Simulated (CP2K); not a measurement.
# Inner-shell spectrum of thioanisole, part 2 of 2

Aim: the absorption lines of gas-phase thioanisole (S L₂,₃ edge), atom by atom, and how they depend on functional, basis and the core-level correction.

CP2K 2026.2; core excitations of thioanisole by linear-response TDDFT with core-valence separation.

So far. Step 2 (Relaxing the start structure): The optimisation converged. Bond lengths (Å): C1–S2 1.806, S2–C3 1.765, C3–C4 1.404, C3–C8 1.409, C4–C5 1.400, C5–C6 1.396, C6–C7 1.401, C7–C8 1.393, C–H 1.088 to 1.098. Step 4 (GW2X correction, S L₂,₃ edge): The lowest line over the strength cut lies at 166.96 eV, against 163.95 eV (PBEh(45%), aug-cc-pVDZ).

### 5. Another functional, S L₂,₃ edge

Level of this step: core excitations by linear-response TDDFT with core-valence separation, all-electron GAPW, PBEh(60%), spin-orbit coupling (CP2K).

Changed: functional from PBEh(45%) to PBEh(60%).

The input, run.inp:

```
&GLOBAL
  PROJECT mol
  RUN_TYPE ENERGY
  PRINT_LEVEL LOW
  PREFERRED_DIAG_LIBRARY SCALAPACK
&END GLOBAL
&FORCE_EVAL
  &DFT
    BASIS_SET_FILE_NAME EMSL_BASIS_SETS
    POTENTIAL_FILE_NAME POTENTIAL
    AUTO_BASIS RI_XAS MEDIUM
    CHARGE 0
    &MGRID
      CUTOFF 300
      REL_CUTOFF 50
      NGRIDS 5
    &END MGRID
    &QS
      METHOD GAPW
    &END QS
    &POISSON
      PERIODIC NONE
      PSOLVER WAVELET
    &END POISSON
    &SCF
      SCF_GUESS ATOMIC
      EPS_SCF 1.0E-07
      MAX_SCF 60
    &END SCF
    &RELATIVISTIC
      METHOD ZORA
      ZORA_TYPE MP
      TRANSFORMATION ATOM
    &END RELATIVISTIC
    &XC
      &XC_FUNCTIONAL
        &HYB_GGA_XC_PBEH
          _BETA 0.60
        &END HYB_GGA_XC_PBEH
      &END XC_FUNCTIONAL
      &HF
        FRACTION 0.6
        &MEMORY
          MAX_MEMORY 6000
        &END MEMORY
      &END HF
    &END XC
    &XAS_TDP
      &DONOR_STATES
        DEFINE_EXCITED BY_INDEX
        ATOM_LIST 2
        STATE_TYPES 2p
        N_SEARCH 12
        LOCALIZE
      &END DONOR_STATES
      TAMM_DANCOFF T
      N_EXCITED 16
      EXCITATIONS RCS_SINGLET
      EXCITATIONS RCS_TRIPLET
      SOC
      GRID S 150 200
      &KERNEL
        RI_REGION 3
        &XC_FUNCTIONAL
          &HYB_GGA_XC_PBEH
            _BETA 0.60
          &END HYB_GGA_XC_PBEH
        &END XC_FUNCTIONAL
        &EXACT_EXCHANGE
          FRACTION 0.6
        &END EXACT_EXCHANGE
      &END KERNEL
    &END XAS_TDP
    &LOCALIZE
    &END LOCALIZE
  &END DFT
  &SUBSYS
    &CELL
      ABC 16 16 16
      PERIODIC NONE
    &END CELL
    &TOPOLOGY
      &CENTER_COORDINATES
      &END CENTER_COORDINATES
    &END TOPOLOGY
    &COORD
      C    -2.799745   -0.870042   -0.369558
      S    -1.999019    0.705019   -0.743372
      C    -0.325014    0.449297   -0.245566
      C     0.184733   -0.752746    0.271451
      C     1.533698   -0.841727    0.635355
      C     2.387137    0.254110    0.491691
      C     1.878829    1.453734   -0.022305
      C     0.538237    1.554372   -0.387922
      H    -3.852777   -0.737941   -0.647127
      H    -2.377911   -1.691270   -0.963188
      H    -2.743427   -1.108447    0.700448
      H    -0.457177   -1.622724    0.394716
      H     1.914724   -1.781672    1.035737
      H     3.435776    0.177313    0.776008
      H     2.530949    2.319773   -0.139246
      H     0.150988    2.492952   -0.787123
    &END COORD
    &KIND C
      BASIS_SET aug-cc-pVDZ
      POTENTIAL ALL
    &END KIND
    &KIND S
      BASIS_SET aug-cc-pVDZ
      POTENTIAL ALL
    &END KIND
    &KIND H
      BASIS_SET aug-cc-pVDZ
      POTENTIAL ALL
    &END KIND
  &END SUBSYS
&END FORCE_EVAL
```

On the command line:

```bash
$ OMP_NUM_THREADS=2 cp2k.psmp -i run.inp -o run.out
```

Numbers of over 12 decimals in the logs are rounded to 6 here.

What it wrote:

```text
 [... SCF ...]
 Total energy:                                              -671.102950
 [...]
  # Start of calculations for donor state of type 2p for atom   2 of kind S
    The following localized MO(s) have been associated with the donor state(s)
    based on the overlap with the components of a minimal STO basis:
                                             Spin   MO index     overlap(sum)
                                                1         10          1.61214
[...]
1        12      1.000
    Calculations done:
    First singlet XAS excitation energy (eV):                167.127242
    First triplet XAS excitation energy (eV):                166.775911
    First SOC XAS excitation energy (eV):                    166.457223
  !===========================================================================!
  !     End of TDDFPT driven X-rays absorption spectroscopy calculations      !
  !===========================================================================!
 ENERGY| Total FORCE_EVAL ( QS ) energy [hartree]           -671.102950
```

Run time: 3.9 min. Hardware: 2 threads of Arm Neoverse V1, shared host; peak memory 4.2 GiB.

The lowest line over the strength cut lies at 166.69 eV, against 163.95 eV (PBEh(45%), aug-cc-pVDZ).

### 6. GW2X on another functional, S L₂,₃ edge

Changed: functional from PBEh(45%) to PBEh(60%) and GW2X switched on. The orbitals of the earlier run with this functional and basis are copied in, so most of the SCF is skipped.

The input, run.inp:

```
&GLOBAL
  PROJECT mol
  RUN_TYPE ENERGY
  PRINT_LEVEL LOW
  PREFERRED_DIAG_LIBRARY SCALAPACK
&END GLOBAL
&FORCE_EVAL
  &DFT
    BASIS_SET_FILE_NAME EMSL_BASIS_SETS
    POTENTIAL_FILE_NAME POTENTIAL
    AUTO_BASIS RI_XAS MEDIUM
    CHARGE 0
    &MGRID
      CUTOFF 300
      REL_CUTOFF 50
      NGRIDS 5
    &END MGRID
    &QS
      METHOD GAPW
    &END QS
    &POISSON
      PERIODIC NONE
      PSOLVER WAVELET
    &END POISSON
    &SCF
      SCF_GUESS RESTART
      EPS_SCF 1.0E-07
      MAX_SCF 60
    &END SCF
    &RELATIVISTIC
      METHOD ZORA
      ZORA_TYPE MP
      TRANSFORMATION ATOM
    &END RELATIVISTIC
    &XC
      &XC_FUNCTIONAL
        &HYB_GGA_XC_PBEH
          _BETA 0.60
        &END HYB_GGA_XC_PBEH
      &END XC_FUNCTIONAL
      &HF
        FRACTION 0.6
        &MEMORY
          MAX_MEMORY 6000
        &END MEMORY
      &END HF
    &END XC
    &XAS_TDP
      &DONOR_STATES
        DEFINE_EXCITED BY_INDEX
        ATOM_LIST 2
        STATE_TYPES 2p
        N_SEARCH 12
        LOCALIZE
      &END DONOR_STATES
      TAMM_DANCOFF T
      N_EXCITED 16
      EXCITATIONS RCS_SINGLET
      EXCITATIONS RCS_TRIPLET
      SOC
      GRID S 150 200
      &KERNEL
        RI_REGION 3
        &XC_FUNCTIONAL
          &HYB_GGA_XC_PBEH
            _BETA 0.60
          &END HYB_GGA_XC_PBEH
        &END XC_FUNCTIONAL
        &EXACT_EXCHANGE
          FRACTION 0.6
        &END EXACT_EXCHANGE
      &END KERNEL
      &GW2X
      &END GW2X
    &END XAS_TDP
    &LOCALIZE
    &END LOCALIZE
  &END DFT
  &SUBSYS
    &CELL
      ABC 16 16 16
      PERIODIC NONE
    &END CELL
    &TOPOLOGY
      &CENTER_COORDINATES
      &END CENTER_COORDINATES
    &END TOPOLOGY
    &COORD
      C    -2.799745   -0.870042   -0.369558
      S    -1.999019    0.705019   -0.743372
      C    -0.325014    0.449297   -0.245566
      C     0.184733   -0.752746    0.271451
      C     1.533698   -0.841727    0.635355
      C     2.387137    0.254110    0.491691
      C     1.878829    1.453734   -0.022305
      C     0.538237    1.554372   -0.387922
      H    -3.852777   -0.737941   -0.647127
      H    -2.377911   -1.691270   -0.963188
      H    -2.743427   -1.108447    0.700448
      H    -0.457177   -1.622724    0.394716
      H     1.914724   -1.781672    1.035737
      H     3.435776    0.177313    0.776008
      H     2.530949    2.319773   -0.139246
      H     0.150988    2.492952   -0.787123
    &END COORD
    &KIND C
      BASIS_SET aug-cc-pVDZ
      POTENTIAL ALL
    &END KIND
    &KIND S
      BASIS_SET aug-cc-pVDZ
      POTENTIAL ALL
    &END KIND
    &KIND H
      BASIS_SET aug-cc-pVDZ
      POTENTIAL ALL
    &END KIND
  &END SUBSYS
&END FORCE_EVAL
```

What it wrote:

```text
 [... SCF ...]
 Total energy:                                              -671.102950
 [...]
  # Start of calculations for donor state of type 2p for atom   2 of kind S
    The following localized MO(s) have been associated with the donor state(s)
    based on the overlap with the components of a minimal STO basis:
                                             Spin   MO index     overlap(sum)
                                                1         10          1.61214
[...]
First SOC XAS excitation energy (eV):                    165.474495
    Ionization potentials for XPS (GW2X + SOC):              171.619431
                                                             170.552517
                                                             170.456807
  !===========================================================================!
  !     End of TDDFPT driven X-rays absorption spectroscopy calculations      !
  !===========================================================================!
 ENERGY| Total FORCE_EVAL ( QS ) energy [hartree]           -668.959212
```

Elapsed: 76 s, on 2 threads; peak memory 4.5 GiB; 2.3 min of CPU time.

The closing ENERGY line (-668.959 Ha) differs from the SCF total energy (-671.103 Ha); it is printed after the GW2X step and isn't used here.

The lowest line over the strength cut lies at 165.74 eV, against 163.95 eV (PBEh(45%), aug-cc-pVDZ).

Core ionisation energies at this level: S2 170.46/170.55/171.62 eV; the 2p½ level lies 1.11 eV above the 2p3/2 pair.

### 7. Another basis, S L₂,₃ edge

Changed: basis from aug-cc-pVDZ to pc-2.

The input, run.inp:

```
&GLOBAL
  PROJECT mol
  RUN_TYPE ENERGY
  PRINT_LEVEL LOW
  PREFERRED_DIAG_LIBRARY SCALAPACK
&END GLOBAL
&FORCE_EVAL
  &DFT
    BASIS_SET_FILE_NAME EMSL_BASIS_SETS
    POTENTIAL_FILE_NAME POTENTIAL
    AUTO_BASIS RI_XAS MEDIUM
    CHARGE 0
    &MGRID
      CUTOFF 300
      REL_CUTOFF 50
      NGRIDS 5
    &END MGRID
    &QS
      METHOD GAPW
    &END QS
    &POISSON
      PERIODIC NONE
      PSOLVER WAVELET
    &END POISSON
    &SCF
      SCF_GUESS ATOMIC
      EPS_SCF 1.0E-07
      MAX_SCF 60
    &END SCF
    &RELATIVISTIC
      METHOD ZORA
      ZORA_TYPE MP
      TRANSFORMATION ATOM
    &END RELATIVISTIC
    &XC
      &XC_FUNCTIONAL
        &HYB_GGA_XC_PBEH
          _BETA 0.45
        &END HYB_GGA_XC_PBEH
      &END XC_FUNCTIONAL
      &HF
        FRACTION 0.45
        &MEMORY
          MAX_MEMORY 6000
        &END MEMORY
      &END HF
    &END XC
    &XAS_TDP
      &DONOR_STATES
        DEFINE_EXCITED BY_INDEX
        ATOM_LIST 2
        STATE_TYPES 2p
        N_SEARCH 12
        LOCALIZE
      &END DONOR_STATES
      TAMM_DANCOFF T
      N_EXCITED 16
      EXCITATIONS RCS_SINGLET
      EXCITATIONS RCS_TRIPLET
      SOC
      GRID S 150 200
      &KERNEL
        RI_REGION 3
        &XC_FUNCTIONAL
          &HYB_GGA_XC_PBEH
            _BETA 0.45
          &END HYB_GGA_XC_PBEH
        &END XC_FUNCTIONAL
        &EXACT_EXCHANGE
          FRACTION 0.45
        &END EXACT_EXCHANGE
      &END KERNEL
    &END XAS_TDP
    &LOCALIZE
    &END LOCALIZE
  &END DFT
  &SUBSYS
    &CELL
      ABC 16 16 16
      PERIODIC NONE
    &END CELL
    &TOPOLOGY
      &CENTER_COORDINATES
      &END CENTER_COORDINATES
    &END TOPOLOGY
    &COORD
      C    -2.799745   -0.870042   -0.369558
      S    -1.999019    0.705019   -0.743372
      C    -0.325014    0.449297   -0.245566
      C     0.184733   -0.752746    0.271451
      C     1.533698   -0.841727    0.635355
      C     2.387137    0.254110    0.491691
      C     1.878829    1.453734   -0.022305
      C     0.538237    1.554372   -0.387922
      H    -3.852777   -0.737941   -0.647127
      H    -2.377911   -1.691270   -0.963188
      H    -2.743427   -1.108447    0.700448
      H    -0.457177   -1.622724    0.394716
      H     1.914724   -1.781672    1.035737
      H     3.435776    0.177313    0.776008
      H     2.530949    2.319773   -0.139246
      H     0.150988    2.492952   -0.787123
    &END COORD
    &KIND C
      BASIS_SET pc-2
      POTENTIAL ALL
    &END KIND
    &KIND S
      BASIS_SET pc-2
      POTENTIAL ALL
    &END KIND
    &KIND H
      BASIS_SET pc-2
      POTENTIAL ALL
    &END KIND
  &END SUBSYS
&END FORCE_EVAL
```

What it wrote:

```text
 [... SCF ...]
 Total energy:                                              -671.123417
 [...]
  # Start of calculations for donor state of type 2p for atom   2 of kind S
    The following localized MO(s) have been associated with the donor state(s)
    based on the overlap with the components of a minimal STO basis:
                                             Spin   MO index     overlap(sum)
                                                1         10          1.61908
[...]
1        12      1.000
    Calculations done:
    First singlet XAS excitation energy (eV):                163.589355
    First triplet XAS excitation energy (eV):                163.318051
    First SOC XAS excitation energy (eV):                    162.967794
  !===========================================================================!
  !     End of TDDFPT driven X-rays absorption spectroscopy calculations      !
  !===========================================================================!
 ENERGY| Total FORCE_EVAL ( QS ) energy [hartree]           -671.123417
```

Wall time 4.8 min (2 threads); peak memory 7.2 GiB; 8.8 min of CPU time.

The lowest line over the strength cut lies at 163.19 eV, against 163.95 eV (PBEh(45%), aug-cc-pVDZ).

```csv
atom,energy (eV),states,"strength, one atom"
S2 (bonded to 2 C),163.19,1,0.0043
,163.44,1,0.0035
,164.28,1,0.0034
,164.37,2,0.0004
```

### 8. A changed run, S L₂,₃ edge

In this try the input is made faulty on purpose, to show what that does.

The input, run.inp:

```
&GLOBAL
  PROJECT mol
  RUN_TYPE ENERGY
  PRINT_LEVEL LOW
  PREFERRED_DIAG_LIBRARY SCALAPACK
&END GLOBAL
&FORCE_EVAL
  &DFT
    BASIS_SET_FILE_NAME EMSL_BASIS_SETS
    POTENTIAL_FILE_NAME POTENTIAL
    AUTO_BASIS RI_XAS MEDIUM
    CHARGE 0
    &MGRID
      CUTOFF 300
      REL_CUTOFF 50
      NGRIDS 5
    &END MGRID
    &QS
      METHOD GAPW
    &END QS
    &POISSON
      PERIODIC NONE
      PSOLVER WAVELET
    &END POISSON
    &SCF
      SCF_GUESS RESTART
      EPS_SCF 1.0E-07
      MAX_SCF 60
    &END SCF
    &RELATIVISTIC
      METHOD ZORA
      ZORA_TYPE MP
      TRANSFORMATION ATOM
    &END RELATIVISTIC
    &XC
      &XC_FUNCTIONAL
        &HYB_GGA_XC_PBEH
          _BETA 0.45
        &END HYB_GGA_XC_PBEH
      &END XC_FUNCTIONAL
      &HF
        FRACTION 0.45
        &MEMORY
          MAX_MEMORY 6000
        &END MEMORY
      &END HF
    &END XC
    &XAS_TDP
      &DONOR_STATES
        DEFINE_EXCITED BY_INDEX
        ATOM_LIST 2
        STATE_TYPES 2p
        N_SEARCH 12
        LOCALIZE
      &END DONOR_STATES
      TAMM_DANCOFF T
      N_EXCITED 16
      EXCITATIONS RCS_SINGLET
      EXCITATIONS RCS_TRIPLET
      SOC
      GRID S 10 15
      &KERNEL
        RI_REGION 3
        &XC_FUNCTIONAL
          &HYB_GGA_XC_PBEH
            _BETA 0.45
          &END HYB_GGA_XC_PBEH
        &END XC_FUNCTIONAL
        &EXACT_EXCHANGE
          FRACTION 0.45
        &END EXACT_EXCHANGE
      &END KERNEL
    &END XAS_TDP
    &LOCALIZE
    &END LOCALIZE
  &END DFT
  &SUBSYS
    &CELL
      ABC 16 16 16
      PERIODIC NONE
    &END CELL
    &TOPOLOGY
      &CENTER_COORDINATES
      &END CENTER_COORDINATES
    &END TOPOLOGY
    &COORD
      C    -2.799745   -0.870042   -0.369558
      S    -1.999019    0.705019   -0.743372
      C    -0.325014    0.449297   -0.245566
      C     0.184733   -0.752746    0.271451
      C     1.533698   -0.841727    0.635355
      C     2.387137    0.254110    0.491691
      C     1.878829    1.453734   -0.022305
      C     0.538237    1.554372   -0.387922
      H    -3.852777   -0.737941   -0.647127
      H    -2.377911   -1.691270   -0.963188
      H    -2.743427   -1.108447    0.700448
      H    -0.457177   -1.622724    0.394716
      H     1.914724   -1.781672    1.035737
      H     3.435776    0.177313    0.776008
      H     2.530949    2.319773   -0.139246
      H     0.150988    2.492952   -0.787123
    &END COORD
    &KIND C
      BASIS_SET aug-cc-pVDZ
      POTENTIAL ALL
    &END KIND
    &KIND S
      BASIS_SET aug-cc-pVDZ
      POTENTIAL ALL
    &END KIND
    &KIND H
      BASIS_SET aug-cc-pVDZ
      POTENTIAL ALL
    &END KIND
  &END SUBSYS
&END FORCE_EVAL
```

What it wrote:

```text
 [... SCF ...]
 Total energy:                                              -671.055838
 [...]
  # Start of calculations for donor state of type 2p for atom   2 of kind S
    The following localized MO(s) have been associated with the donor state(s)
    based on the overlap with the components of a minimal STO basis:
                                             Spin   MO index     overlap(sum)
                                                1         10          1.61671
[...]
1        12      1.000
    Calculations done:
    First singlet XAS excitation energy (eV):                164.343103
    First triplet XAS excitation energy (eV):                164.129350
    First SOC XAS excitation energy (eV):                    163.778485
  !===========================================================================!
  !     End of TDDFPT driven X-rays absorption spectroscopy calculations      !
  !===========================================================================!
 ENERGY| Total FORCE_EVAL ( QS ) energy [hartree]           -671.055838
```

The job ended after 65 s (2 threads; peak memory 4.1 GiB; 1.9 min of CPU time).

The input has a fault: the atomic grid of the kernel is far too coarse. The lowest line over the strength cut lies at 163.95 eV, against 163.95 eV (PBEh(45%), aug-cc-pVDZ).

```csv
atom,energy (eV),states,"strength, one atom"
S2 (bonded to 2 C),163.95,1,0.0018
,164.21,1,0.0015
,164.97,2,0.0006
,165.04,1,0.0006
```

### 9. The S L₂,₃ edge level by level

```csv
level,exact exchange (%),S2 (eV)
PBEh(45%),45,164.1
PBEh(60%),60,166.8
PBEh(45%) + GW2X,45,167.1
PBEh(60%) + GW2X,60,165.8
```

First maxima of the broadened partial spectra.

### 10. Results

```
S L₂,₃ edge, leading lines, PBEh(45%) + GW2X : S2 168.25 eV
```

In words: Lines are vertical, at one geometry, with no vibrational structure. GW2X ionisation energies and lines can be off by 1 to 2 eV either way, and a good line position may hide errors that cancel. Rydberg lines, and the discretised continuum above threshold, depend on the basis and the box.

[Banner, clock and machine lines of the logs are left out without a mark of their own.]

[Logs are printed without paths, hosts, clocks, repeated set-up lines and the standing remarks that a program may print on its own settings, such as how far it seeks lower states.]

[Hosts, paths, dates, database ids (printed as entryN), source tags and the programs' standing remarks are cut or masked in the printed files.]
